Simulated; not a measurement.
Entries from a set of simulations; values are calculated unless marked as measured. Some values are withheld and marked by numbers in brackets.

## Ir wire along [100], 13 atoms a period: bands along the axis

The cell holds 13 atoms: 13 Ir. Its edges and angles: a = 14.540 Å, b = 14.540 Å, c = 3.915 Å, α = 90.0°, β = 90.0°, γ = 90.0°. Vacuum lies along a and b. The structure's axis is c.

```yaml
method: DFT PBE, plane waves, PAW; relaxation of a wire's period; PAW set soft_1 (and 1 further level or step)
program: unnamed code
settings_of_one_run: cutoff 420 eV, 1×1×21 k-mesh, Fermi-Dirac occupations, smearing width 0.05 eV, PAW set soft 1
cost: 2 runs, 5.5 min in all on 4 threads of Arm Neoverse V1, shared host (the runs of this entry)
notes: Values taken over the cell’s volume include its vacuum. Spin-orbit coupling is left out. Spin-orbit coupling is left out, which matters for the bands of heavy atoms.
cell_length_pbe: 3.915 Å
ballistic_conductance_by_band_crossings_a_lower_bound_pbe: [1]
```

Q: Give the missing entries.

[1] ballistic conductance by band crossings, a lower bound, PBE (Ir wire along [100], 13 atoms a period): 4 G₀. Under PBE the cell's length is 3.91 Å, and the bands cross the Fermi level 4 times between Γ and Z, which gives a perfect wire at least 4 G₀ (opposite crossings within one step of the path cancel in such a count).

[Logs are printed without paths, hosts, clocks, repeated set-up lines and the standing remarks that a program may print on its own settings, such as how far it seeks lower states.]

[Hosts, paths, dates, database ids (printed as entryN), source tags and the programs' standing remarks are cut or masked in the printed files.]
